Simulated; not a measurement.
# InGaP2: gaps of superlattices, part 2 of 2

How does the period move the gap in InGaP2, and do the levels of theory agree on it?

PBEsol, HSE06 and G0W0, plane waves, PAW. Known limits of the many-body steps: not at the basis limit; no spin-orbit coupling; coarse k mesh.

So far. Step 11 (InGaP2, (GaP)3(InP)3 along [001]: HSE06): The gap stands +0.95 eV against PBEsol. Step 12 (InGaP2, (GaP)3(InP)3 along [001]: PBEsol+SOC): The gap stands −0.03 eV against PBEsol.

The structure was built from a prototype and need not be the compound's stable phase.

### Step 13. InGaP2, (GaP)4(InP)4 along [001]: PBEsol

This step: DFT, PBEsol, plane waves, PAW; PAW set soft_1.

File input.yaml:

```yaml
crystal:
  lattice:
    - [3.9931171734, 0.0, 0.0]
    - [0.0, 3.9948280749, 0.0]
    - [0.0, 0.0, 22.7331460315]
  atoms:
    - { symbol: Ga, position: [0.0, 0.0, 0.0298829812] }
    - { symbol: P, position: [0.5, 0.0, 0.0876419645] }
    - { symbol: Ga, position: [0.5, 0.5, 0.1452615064] }
    - { symbol: P, position: [0.0, 0.5, 0.2029318105] }
    - { symbol: Ga, position: [0.0, 0.0, 0.2605683682] }
    - { symbol: P, position: [0.5, 0.0, 0.318218542] }
    - { symbol: Ga, position: [0.5, 0.5, 0.3759265656] }
    - { symbol: P, position: [0.0, 0.5, 0.4330638012] }
    - { symbol: In, position: [0.0, 0.0, 0.5008661547] }
    - { symbol: P, position: [0.5, 0.0, 0.5681784902] }
    - { symbol: In, position: [0.5, 0.5, 0.6355036697] }
    - { symbol: P, position: [0.0, 0.5, 0.7028859306] }
    - { symbol: In, position: [0.0, 0.0, 0.7702159405] }
    - { symbol: P, position: [0.5, 0.0, 0.8375910065] }
    - { symbol: In, position: [0.5, 0.5, 0.9048439073] }
    - { symbol: P, position: [0.0, 0.5, 0.9727199775] }
kpoints:
  mp_grid: { grid: [6, 6, 2] }
  band_path:
    path:
      - [[0.0, 0.0, 0.0], [0.5, 0.0, 0.0], [0.5, 0.5, 0.0], [0.0, 0.5, 0.0], [0.0, 0.0, 0.0], [0.0, 0.0, 0.5], [0.5, 0.0, 0.5], [0.5, 0.5, 0.5], [0.0, 0.5, 0.5], [0.0, 0.0, 0.5]]
      - [[0.5, 0.0, 0.0], [0.5, 0.0, 0.5]]
      - [[0.0, 0.5, 0.0], [0.0, 0.5, 0.5]]
      - [[0.5, 0.5, 0.0], [0.5, 0.5, 0.5]]
    npoints: 10
hamiltonian:
  xc: pbesol
  pseudopotentials: { kind: paw, paw: { folder: soft_1 }, xc_functional: pbe }
scf:
  occupations: { method: fermi_dirac, width: 0.02 }
  n_extra_bands: 9
output:
  eigenvalues: true
  write_density: true
  write_potential: true
  elf: true
  volumetric_format: npy
```

Started as:

```console
$ dft run input.yaml --threads 4 --pin off --max-ram 17510MiB --backend cpu --events-out ev --progress --plain --runs-dir out
```

Run time: 2.9 min. Hardware: 4 threads of Arm Neoverse N1, shared host; peak memory 2.4 GiB.

Numbers from this step:

| Property | Result |
| --- | --- |
| gap | 0.9356 eV |
| valence top at | Γ |
| conduction bottom at | Γ |
| least direct gap | 0.9356 eV |

The gap is direct, at Γ.

The cell holds 16 atoms: 4 Ga, 8 P and 4 In. Cell: a = 3.993 Å, b = 3.995 Å, c = 22.733 Å, α = 90.0°, β = 90.0°, γ = 90.0°. It derives from GaP. Regions: GaP, 8 atoms (4 Ga and 4 P); InP, 8 atoms (4 In and 4 P). The structure's axis is c.

The structure was relaxed with PBEsol.

### Step 14. InGaP2, (GaP)4(InP)4 along [001]: HSE06

This step: DFT, HSE06, plane waves, PAW; PAW set soft_1.

input.yaml, the sections that differ from step 13:

```yaml
kpoints:
  mp_grid: { grid: [4, 4, 1] }
  band_path:
    path:
      - [0.0, 0.0, 0.0]
      - [0.5, 0.0, 0.0]
      - [0.5, 0.5, 0.0]
      - [0.0, 0.5, 0.0]
      - [0.0, 0.0, 0.5]
      - [0.5, 0.0, 0.5]
      - [0.5, 0.5, 0.5]
      - [0.0, 0.5, 0.5]
    npoints: 1
hamiltonian:
  xc: hse06
  pseudopotentials: { kind: paw, paw: { folder: soft_1 } }
scf:
  occupations: { method: fixed }
  n_extra_bands: 9
# crystal, output: as in step 13
```

The job ended after 8.9 min (4 threads; peak memory 5.9 GiB; 33 min of CPU time).

Numbers from this step:

```
gap                  : 1.863 eV
valence top at       : Γ
conduction bottom at : Γ
least direct gap     : 1.863 eV
```

The gap stands +0.93 eV against PBEsol.

### Step 15. The series together

Gaps in eV; G0W0 is the gap on the mesh, lowered by the amount that the mesh misses the start's edges, a rough step that assumes the same correction there; * marks bindings not settled in the k mesh.

| member | atoms | space group | PBEsol | HSE06 | spin-orbit change | G0W0 | exciton binding | GW time |
| --- | --- | --- | --- | --- | --- | --- | --- | --- |
| InGaP2, (GaP)1(InP)1 along [001] | 4 | Pmm2 | 0.90 | 1.84 | −0.03 | 1.61 | - | 2.4 min |
| InGaP2, (GaP)2(InP)2 along [001] | 8 | Pmm2 | 0.95 | 1.91 | −0.03 | 1.68 | - | 9 min |
| InGaP2, (GaP)3(InP)3 along [001] | 12 | Pmm2 | 0.95 | 1.90 | −0.03 | - | - | - |
| InGaP2, (GaP)4(InP)4 along [001] | 16 | Pmm2 | 0.94 | 1.86 | - | - | - | - |

Where the band-edge states of (GaP)1(InP)1 along [001] lie (the cut between layers is rough, so equal layers can differ by a few per cent):

Share of the window's density in each layer, cut midway between layers. Edge layer shares, by row:

| states | window from the valence top (eV) | GaP | InP |
| --- | --- | --- | --- |
| valence edge | -0.08 to 0 | 0.513 | 0.487 |
| conduction edge | 0.85 to 0.98 | 0.552 | 0.448 |

Where the band-edge states of (GaP)2(InP)2 along [001] lie (the cut between layers is rough, so equal layers can differ by a few per cent):

Share of the window's density in each layer, cut midway between layers. Edge layer shares, by row:

| states | window from the valence top (eV) | GaP | InP |
| --- | --- | --- | --- |
| valence edge | -0.08 to 0 | 0.461 | 0.539 |
| conduction edge | 0.9 to 1.03 | 0.484 | 0.516 |

Where the band-edge states of (GaP)3(InP)3 along [001] lie (the cut between layers is rough, so equal layers can differ by a few per cent):

Share of the window's density in each layer, cut midway between layers. Edge layer shares, by row:

| states | window from the valence top (eV) | GaP | InP |
| --- | --- | --- | --- |
| valence edge | -0.08 to 0 | 0.405 | 0.595 |
| conduction edge | 0.9 to 1.03 | 0.469 | 0.531 |

Where the band-edge states of (GaP)4(InP)4 along [001] lie (the cut between layers is rough, so equal layers can differ by a few per cent):

Share of the window's density in each layer, cut midway between layers. Edge layer shares, by row:

| states | window from the valence top (eV) | GaP | InP |
| --- | --- | --- | --- |
| valence edge | -0.08 to 0 | 0.278 | 0.722 |
| conduction edge | 0.89 to 1.02 | 0.452 | 0.548 |

### Step 16. Outcome

- InGaP2, (GaP)1(InP)1 along [001]: PBEsol 0.90, HSE06 1.84, G0W0 1.61 eV
- InGaP2, (GaP)2(InP)2 along [001]: PBEsol 0.95, HSE06 1.91, G0W0 1.68 eV
- InGaP2, (GaP)3(InP)3 along [001]: PBEsol 0.95, HSE06 1.90 eV
- InGaP2, (GaP)4(InP)4 along [001]: PBEsol 0.94, HSE06 1.86 eV

In words: G0W0 lies −0.23 to −0.23 eV from HSE06 over the members, a nearly fixed distance. The G0W0 correction on the mesh lies between +0.72 and +0.73 eV for the least gap; direct gaps can shift otherwise. No sound G0W0 result stands for (GaP)3(InP)3 along [001] and (GaP)4(InP)4 along [001]: the run was not made, did not end or was set aside. The structures are generated and relaxed with symmetry kept; the mixed members are model cells. Bands and cutoff are finite, so the gap is not at the basis limit. The miss can reach some tenths of an eV and take either sign; the mesh is an error of its own. For (GaP)1(InP)1 along [001]: the 4×4×4 mesh is coarse for this cell (its supercell is 16 Å along the shortest edge). The RPA ε∞ on it, from the PBEsol start, is 15.61, 20.61 and 20.74; such meshes misread the long-range screening, most where the gap is narrow. The many-body steps are scalar-relativistic: spin-orbit coupling is not in them. For (GaP)2(InP)2 along [001]: the 4×4×2 mesh is coarse for this cell (its supercell is 16 Å along the shortest edge). The RPA ε∞ on it, from the PBEsol start, is 15.96, 19.81 and 19.89; such meshes misread the long-range screening, most where the gap is narrow.

[Paths, hosts, dates, memory and timing lines, banners, echoed tables and standing remarks are left out of the program output.]

[Logs are printed without paths, hosts, clocks, repeated set-up lines and the standing remarks that a program may print on its own settings, such as how far it seeks lower states.]

[Runs of the session that timed out or met a known fault of the program may be left out.]

[Cells called generated may have been cut or substituted from an entry of the Crystallography Open Database or the Materials Project.]

[Hosts, paths, dates, database ids (printed as entryN), source tags and the programs' standing remarks are cut or masked in the printed files.]
